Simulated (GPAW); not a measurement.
## A Si chain with one N atom in line: converging a transmission

Wanted: a convergence study of zero-bias transport through a Si chain with one N atom in line, with run times.

Method: GPAW LCAO, PAW setups; Landauer transmission from Green's functions with principal layers (ASE), zero bias, in GPAW 26.7.0.

### Step 1. The starting structure

The cell holds 11 atoms: 10 Si and 1 N. Cell: a = 9.000 Å, b = 9.000 Å, c = 23.115 Å, α = 90.0°, β = 90.0°, γ = 90.0°. Regions: left lead, 5 atoms (5 Si); channel, 1 atom (1 N); right lead, 5 atoms (5 Si). Vacuum lies along a and b. The structure is stacked along c, and the current runs across the ab planes.

Structure file:

```cif
data_structure
_symmetry_space_group_name_H-M 'P 1'
_symmetry_Int_Tables_number 1
_cell_length_a 9.0000
_cell_length_b 9.0000
_cell_length_c 23.1148
_cell_angle_alpha 90.000
_cell_angle_beta 90.000
_cell_angle_gamma 90.000
_cell_volume 1872.30
loop_
_atom_site_label
_atom_site_type_symbol
_atom_site_fract_x
_atom_site_fract_y
_atom_site_fract_z
_atom_site_occupancy
Si1 Si 0.50000 0.50000 0.04759 1
Si2 Si 0.50000 0.50000 0.14277 1
Si3 Si 0.50000 0.50000 0.23794 1
Si4 Si 0.50000 0.50000 0.33312 1
Si5 Si 0.50000 0.50000 0.42830 1
N6 N 0.50000 0.50000 0.50000 1
Si7 Si 0.50000 0.50000 0.57170 1
Si8 Si 0.50000 0.50000 0.66688 1
Si9 Si 0.50000 0.50000 0.76206 1
Si10 Si 0.50000 0.50000 0.85723 1
Si11 Si 0.50000 0.50000 0.95241 1
```

### Step 2. The reference run

All settings start at ordinary values; they are then varied in turn, with meshes following the cell where its length changes.

The input, run.py:

```python
import json
import numpy as np
from ase import Atoms
from ase.transport.calculators import TransportCalculator
from gpaw import GPAW, FermiDirac
from gpaw.lcao.tools import get_lcao_hamiltonian
from scipy.linalg import eigh

# The junction with lead layers at both ends, along the third cell vector
device = Atoms(
    ['Si', 'Si', 'Si', 'Si', 'Si', 'N', 'Si', 'Si', 'Si', 'Si', 'Si'],
    positions=[
        [4.50000, 4.50000, 1.10000],
        [4.50000, 4.50000, 3.30000],
        [4.50000, 4.50000, 5.50000],
        [4.50000, 4.50000, 7.70000],
        [4.50000, 4.50000, 9.90000],
        [4.50000, 4.50000, 11.55740],
        [4.50000, 4.50000, 13.21480],
        [4.50000, 4.50000, 15.41480],
        [4.50000, 4.50000, 17.61480],
        [4.50000, 4.50000, 19.81480],
        [4.50000, 4.50000, 22.01480]],
    cell=[[9.0, 0.0, 0.0], [0.0, 9.0, 0.0], [0.0, 0.0, 23.1148]],
    pbc=True)

# One principal layer of the lead: the first 3 atoms of the device
lead = Atoms(
    ['Si', 'Si', 'Si'],
    positions=[
        [4.50000, 4.50000, 1.10000],
        [4.50000, 4.50000, 3.30000],
        [4.50000, 4.50000, 5.50000]],
    cell=[[9.0, 0.0, 0.0], [0.0, 9.0, 0.0], [0.0, 0.0, 6.6]],
    pbc=True)

settings = dict(mode='lcao', basis='dzp', xc='PBE', h=0.18,
                occupations=FermiDirac(0.1), maxiter=250,
                mixer=dict(beta=0.1, nmaxold=8, weight=100.0),
                convergence=dict(density=0.0001))
energies = np.arange(-2, 2 + 1e-9, 0.05)
eta = 0.0001
n1, n2 = 1, 1
# k and -k transmit alike, so half of the mesh across the current serves
mesh = [(i, j) for i in range(n1) for j in range(n2) if (i, j) <= (-i % n1, -j % n2)]
weights = np.array([1 if (i, j) == (-i % n1, -j % n2) else 2 for i, j in mesh]) / (n1 * n2)

# [... helper functions left out ...]
fermi_lead = ground_state(lead, (1, 1, 17), 'lead.txt')
fermi_device = ground_state(device, (1, 1, 4), 'device.txt')
# [... loop over the mesh left out, but for ...]
        # Shift the lead onto the potential of the device's first layer
        shift = ((H[:, 0, 0] - H0[:, 0, 0]) / S0[0, 0]).real.mean()
# [...]
kT = 8.617333e-5 * 200
bias = [0.1, 0.2, 0.5, 1.0, 1.5, 2.0]
# [... integrals and printing left out ...]
```

Command:

```console
$ OMP_NUM_THREADS=1 OPENBLAS_NUM_THREADS=1 python run.py
```

Output:

```text
basis functions: device 143, principal layer 39
Fermi level: lead -3.9220 eV, device -3.8274 eV; lead shifted by 0.0052 eV
largest coupling past the next layer 5.05e-05 eV, largest misfit of the first layer 0.049 eV
  E-E_F (eV)   T (one spin)  [channel counts left out]
    -2.000    9.5849e-12
    -1.950    1.0083e-11
    -1.900    1.0756e-11
    -1.850    1.1665e-11
    -1.800    1.2899e-11
    -1.750    1.4593e-11
    -1.700    1.6952e-11
    -1.650    2.0303e-11
    -1.600    2.5201e-11
    -1.550    3.2719e-11
    -1.500    4.5693e-11
    -1.450    7.8665e-11
    -1.400    3.3935e-10
    -1.350    4.6717e-08
    -1.300    6.7052e-02
    -1.250    1.6905e-01
[...]
1.650    1.6385e+00
     1.700    1.6432e+00
     1.750    1.6481e+00
     1.800    1.6536e+00
     1.850    1.6580e+00
     1.900    1.6630e+00
     1.950    1.6678e+00
     2.000    1.6725e+00
conductance at 200 K: 2.1124 G0 a cell; thermopower 0.3078 uV/K
current from the zero-bias T(E) at 0.1 V: 16.36 uA
current from the zero-bias T(E) at 0.2 V: 32.677 uA
current from the zero-bias T(E) at 0.5 V: 80.977 uA
current from the zero-bias T(E) at 1.0 V: 157.44 uA
current from the zero-bias T(E) at 1.5 V: 227.8 uA
current from the zero-bias T(E) at 2.0 V: 290.98 uA
```

Elapsed: 38 s, on 1 thread of Arm Neoverse V2, shared host; peak memory 1.1 GiB.

This step gave:

* conductance: 2.112 G₀
* largest coupling past the next principal layer: 5.05e-5 eV
* largest misfit of the first principal layer: 0.04887 eV
* shift that aligns the lead: 0.005177 eV
* basis functions of the junction: 143
* basis functions of a principal layer: 39
* transmission at the Fermi level (one spin): 2.114

One spin. The transmission, zone mean by energy, zero at the Fermi level:

energy (eV), transmission, zone mean and a bar:
```
    -2.00       0.00 
    -1.90       0.00 
    -1.80       0.00 
    -1.70       0.00 
    -1.55       0.00 
    -1.45       0.00 
    -1.35       0.00 
    -1.25       0.17 ##
    -1.15       0.39 #####
    -1.05       0.56 ########
    -0.90       1.70 ########################
    -0.80       1.73 #########################
    -0.70       1.78 #########################
    -0.60       1.84 ##########################
    -0.50       1.91 ###########################
    -0.40       1.98 ############################
    -0.25       2.07 #############################
    -0.15       2.11 ##############################
    -0.05       2.12 ##############################
     0.00       2.11 ##############################
     0.05       2.10 ##############################
     0.15       2.07 #############################
     0.25       2.02 #############################
     0.40       1.94 ###########################
     0.50       1.87 ###########################
     0.60       1.82 ##########################
     0.70       1.76 #########################
     0.80       1.72 ########################
     0.90       1.68 ########################
     1.05       1.65 #######################
     1.15       1.63 #######################
     1.25       1.62 #######################
     1.35       1.62 #######################
     1.45       1.62 #######################
     1.55       1.63 #######################
     1.70       1.64 #######################
     1.80       1.65 #######################
     1.90       1.66 ########################
     2.00       1.67 ########################
```

Not self-consistent under bias; the bias window is split evenly. Current through one cell, from the zero-bias transmission against bias:

| bias (V) | current through one cell, from the zero-bias transmission (μA) |
| --- | --- |
| 0.100 | 16.4 |
| 0.200 | 32.7 |
| 0.500 | 81.0 |
| 1.000 | 157 |
| 1.500 | 228 |
| 2.000 | 291 |

Couplings past the next layer reach 5.1e-5 eV, small enough to drop; the matrix elements of the cell's first layer differ from the bulk lead's by up to 0.049 eV. That layer keeps its own values in the calculation, and only beyond it is the lead taken as perfect. The Fermi levels of lead and junction count from different zeros of potential, one for each periodic cell; with both set to zero, the small remaining shift is what aligns them. By hand: G = 2.112 × 77.48 μS = 164 μS, a resistance of 6.11 kΩ; at 0.1 V a linear junction would pass 16.4 μA, and the integral over the bias window gives 16.4 μA.

### Step 3. Energy step: de = 0.2

The thermal integrals interpolate T(E), so the step must resolve what lies within a few kT of the Fermi level.

run.py, as its differences from that of step 2:

```diff
@@ -40,3 +40,3 @@
                 convergence=dict(density=0.0001))
-energies = np.arange(-2, 2 + 1e-9, 0.05)
+energies = np.arange(-2, 2 + 1e-9, 0.2)
 eta = 0.0001
```

Output:

```text
basis functions: device 143, principal layer 39
Fermi level: lead -3.9220 eV, device -3.8274 eV; lead shifted by 0.0052 eV
largest coupling past the next layer 5.05e-05 eV, largest misfit of the first layer 0.049 eV
  E-E_F (eV)   T (one spin)  [channel counts left out]
    -2.000    9.5849e-12
    -1.800    1.2899e-11
    -1.600    2.5201e-11
    -1.400    3.3935e-10
    -1.200    2.8036e-01
    -1.000    6.1918e-01
    -0.800    1.7332e+00
    -0.600    1.8402e+00
    -0.400    1.9847e+00
    -0.200    2.0939e+00
    -0.000    2.1139e+00
     0.200    2.0486e+00
     0.400    1.9353e+00
     0.600    1.8163e+00
     0.800    1.7200e+00
     1.000    1.6573e+00
     1.200    1.6272e+00
     1.400    1.6225e+00
     1.600    1.6341e+00
     1.800    1.6536e+00
     2.000    1.6725e+00
conductance at 200 K: 2.1088 G0 a cell; thermopower 0.2666 uV/K
current from the zero-bias T(E) at 0.1 V: 16.322 uA
current from the zero-bias T(E) at 0.2 V: 32.574 uA
current from the zero-bias T(E) at 0.5 V: 80.746 uA
current from the zero-bias T(E) at 1.0 V: 157.1 uA
current from the zero-bias T(E) at 1.5 V: 227.53 uA
current from the zero-bias T(E) at 2.0 V: 283.87 uA
```

The job ended after 36 s (1 thread; peak memory 1.1 GiB).

This step gave:

- conductance: 2.109 G₀

One spin. Transmission, zone mean against energy, zero at the Fermi level:

| energy (eV) | transmission, zone mean |
| --- | --- |
| -2.00 | 9.6e-12 |
| -1.80 | 1.3e-11 |
| -1.60 | 2.5e-11 |
| -1.40 | 3.4e-10 |
| -1.20 | 0.280 |
| -1.00 | 0.619 |
| -0.80 | 1.73 |
| -0.60 | 1.84 |
| -0.40 | 1.98 |
| -0.20 | 2.09 |
| 0.00 | 2.11 |
| 0.20 | 2.05 |
| 0.40 | 1.94 |
| 0.60 | 1.82 |
| 0.80 | 1.72 |
| 1.00 | 1.66 |
| 1.20 | 1.63 |
| 1.40 | 1.62 |
| 1.60 | 1.63 |
| 1.80 | 1.65 |
| 2.00 | 1.67 |

Not self-consistent under bias; the bias window is split evenly. The current through one cell, from the zero-bias transmission by bias:

| bias (V) | current through one cell, from the zero-bias transmission (μA) |
| --- | --- |
| 0.100 | 16.3 |
| 0.200 | 32.6 |
| 0.500 | 80.7 |
| 1.000 | 157 |
| 1.500 | 228 |
| 2.000 | 284 |

The conductance equals that of the base run to 0.2 %.

### Step 4. Energy step: de = 0.1

run.py, as its differences from that of step 3:

```diff
@@ -40,3 +40,3 @@
                 convergence=dict(density=0.0001))
-energies = np.arange(-2, 2 + 1e-9, 0.2)
+energies = np.arange(-2, 2 + 1e-9, 0.1)
 eta = 0.0001
```

Output:

```text
basis functions: device 143, principal layer 39
Fermi level: lead -3.9220 eV, device -3.8274 eV; lead shifted by 0.0052 eV
largest coupling past the next layer 5.05e-05 eV, largest misfit of the first layer 0.049 eV
  E-E_F (eV)   T (one spin)  [channel counts left out]
    -2.000    9.5849e-12
    -1.900    1.0756e-11
    -1.800    1.2899e-11
    -1.700    1.6952e-11
    -1.600    2.5201e-11
    -1.500    4.5693e-11
    -1.400    3.3935e-10
    -1.300    6.7052e-02
    -1.200    2.8036e-01
    -1.100    4.8001e-01
    -1.000    6.1918e-01
    -0.900    1.6965e+00
    -0.800    1.7332e+00
    -0.700    1.7793e+00
    -0.600    1.8402e+00
    -0.500    1.9117e+00
[...]
1.300    1.6222e+00
     1.400    1.6225e+00
     1.500    1.6269e+00
     1.600    1.6341e+00
     1.700    1.6432e+00
     1.800    1.6536e+00
     1.900    1.6630e+00
     2.000    1.6725e+00
conductance at 200 K: 2.1113 G0 a cell; thermopower 0.3011 uV/K
current from the zero-bias T(E) at 0.1 V: 16.349 uA
current from the zero-bias T(E) at 0.2 V: 32.656 uA
current from the zero-bias T(E) at 0.5 V: 80.928 uA
current from the zero-bias T(E) at 1.0 V: 157.37 uA
current from the zero-bias T(E) at 1.5 V: 227.75 uA
current from the zero-bias T(E) at 2.0 V: 288.77 uA
```

It took 36 s on 1 thread; peak memory 1.1 GiB.

Numbers from this step:

```
conductance : 2.111 G₀
```

One spin. The transmission, zone mean by energy, zero at the Fermi level:

energy (eV), transmission, zone mean and a bar:
```
    -2.00       0.00 
    -1.90       0.00 
    -1.70       0.00 
    -1.60       0.00 
    -1.40       0.00 
    -1.30       0.07 #
    -1.20       0.28 ####
    -1.00       0.62 #########
    -0.90       1.70 ########################
    -0.80       1.73 #########################
    -0.60       1.84 ##########################
    -0.50       1.91 ###########################
    -0.30       2.05 #############################
    -0.20       2.09 ##############################
    -0.10       2.12 ##############################
     0.00       2.11 ##############################
     0.10       2.09 ##############################
     0.20       2.05 #############################
     0.30       2.00 ############################
     0.50       1.87 ###########################
     0.60       1.82 ##########################
     0.80       1.72 ########################
     0.90       1.68 ########################
     1.00       1.66 #######################
     1.20       1.63 #######################
     1.30       1.62 #######################
     1.40       1.62 #######################
     1.60       1.63 #######################
     1.70       1.64 #######################
     1.90       1.66 ########################
     2.00       1.67 ########################
```

Not self-consistent under bias; the bias window is split evenly. The current through one cell, from the zero-bias transmission by bias:

| bias (V) | current through one cell, from the zero-bias transmission (μA) |
| --- | --- |
| 0.100 | 16.3 |
| 0.200 | 32.7 |
| 0.500 | 80.9 |
| 1.000 | 157 |
| 1.500 | 228 |
| 2.000 | 289 |

The conductance equals that of the base run to 0.2 %.

### Step 5. Energy step: de = 0.025

run.py, as its differences from that of step 4:

```diff
@@ -40,3 +40,3 @@
                 convergence=dict(density=0.0001))
-energies = np.arange(-2, 2 + 1e-9, 0.1)
+energies = np.arange(-2, 2 + 1e-9, 0.025)
 eta = 0.0001
```

Output:

```text
basis functions: device 143, principal layer 39
Fermi level: lead -3.9220 eV, device -3.8274 eV; lead shifted by 0.0052 eV
largest coupling past the next layer 5.05e-05 eV, largest misfit of the first layer 0.049 eV
  E-E_F (eV)   T (one spin)  [channel counts left out]
    -2.000    9.5849e-12
    -1.975    9.8148e-12
    -1.950    1.0083e-11
[...]
1.975    1.6702e+00
     2.000    1.6725e+00
conductance at 200 K: 2.1127 G0 a cell; thermopower 0.309 uV/K
current from the zero-bias T(E) at 0.1 V: 16.362 uA
current from the zero-bias T(E) at 0.2 V: 32.682 uA
current from the zero-bias T(E) at 0.5 V: 80.989 uA
current from the zero-bias T(E) at 1.0 V: 157.46 uA
current from the zero-bias T(E) at 1.5 V: 227.82 uA
current from the zero-bias T(E) at 2.0 V: 290.36 uA
```

The job ended after 38 s (1 thread; peak memory 1.1 GiB).

The conductance equals that of the base run to 0.2 %.

### Step 6. Varying the energy step: de = 0.0125

run.py, as its differences from that of step 5:

```diff
@@ -40,3 +40,3 @@
                 convergence=dict(density=0.0001))
-energies = np.arange(-2, 2 + 1e-9, 0.025)
+energies = np.arange(-2, 2 + 1e-9, 0.0125)
 eta = 0.0001
```

Output:

```text
basis functions: device 143, principal layer 39
Fermi level: lead -3.9220 eV, device -3.8274 eV; lead shifted by 0.0052 eV
largest coupling past the next layer 5.05e-05 eV, largest misfit of the first layer 0.049 eV
  E-E_F (eV)   T (one spin)  [channel counts left out]
    -2.000    9.5849e-12
    -1.988    9.6954e-12
    -1.975    9.8148e-12
[...]
1.987    1.6714e+00
     2.000    1.6725e+00
conductance at 200 K: 2.1128 G0 a cell; thermopower 0.3093 uV/K
current from the zero-bias T(E) at 0.1 V: 16.363 uA
current from the zero-bias T(E) at 0.2 V: 32.684 uA
current from the zero-bias T(E) at 0.5 V: 80.992 uA
current from the zero-bias T(E) at 1.0 V: 157.47 uA
current from the zero-bias T(E) at 1.5 V: 227.82 uA
current from the zero-bias T(E) at 2.0 V: 290.01 uA
```

Run time: 41 s. Hardware: 1 thread; peak memory 1.1 GiB.

One spin. Table of transmission, zone mean by energy, zero at the Fermi level:

| energy (eV) | transmission, zone mean |
| --- | --- |
| -2.000 | 9.6e-12 |
| -1.900 | 1.1e-11 |
| -1.800 | 1.3e-11 |
| -1.700 | 1.7e-11 |
| -1.600 | 2.5e-11 |
| -1.500 | 4.6e-11 |
| -1.400 | 3.4e-10 |
| -1.300 | 0.0671 |
| -1.200 | 0.280 |
| -1.100 | 0.480 |
| -1.000 | 0.619 |
| -0.900 | 1.70 |
| -0.800 | 1.73 |
| -0.700 | 1.78 |
| -0.600 | 1.84 |
| -0.500 | 1.91 |
| -0.400 | 1.98 |
| -0.300 | 2.05 |
| -0.200 | 2.09 |
| -0.100 | 2.12 |
| -0.062 | 2.12 |
| 0.000 | 2.11 |
| 0.100 | 2.09 |
| 0.200 | 2.05 |
| 0.300 | 2.00 |
| 0.400 | 1.94 |
| 0.500 | 1.87 |
| 0.600 | 1.82 |
| 0.700 | 1.76 |
| 0.800 | 1.72 |
| 0.900 | 1.68 |
| 1.000 | 1.66 |
| 1.100 | 1.64 |
| 1.200 | 1.63 |
| 1.300 | 1.62 |
| 1.400 | 1.62 |
| 1.500 | 1.63 |
| 1.600 | 1.63 |
| 1.700 | 1.64 |
| 1.800 | 1.65 |
| 1.900 | 1.66 |
| 2.000 | 1.67 |

The conductance equals that of the base run to 0.2 %.

### Step 7. Convergence in the energy step

The runs and the base run on one axis.

This step: convergence of the conductance (GPAW 26.7.0).

The conductance stays at 2.11 G₀ for energy step from 0.0125 to 0.2 eV.

(Continued in part 2 of 3.)

[Logs are printed without paths, hosts, clocks, repeated set-up lines and the standing remarks that a program may print on its own settings, such as how far it seeks lower states.]

[Hosts, paths, dates, database ids (printed as entryN), source tags and the programs' standing remarks are cut or masked in the printed files.]
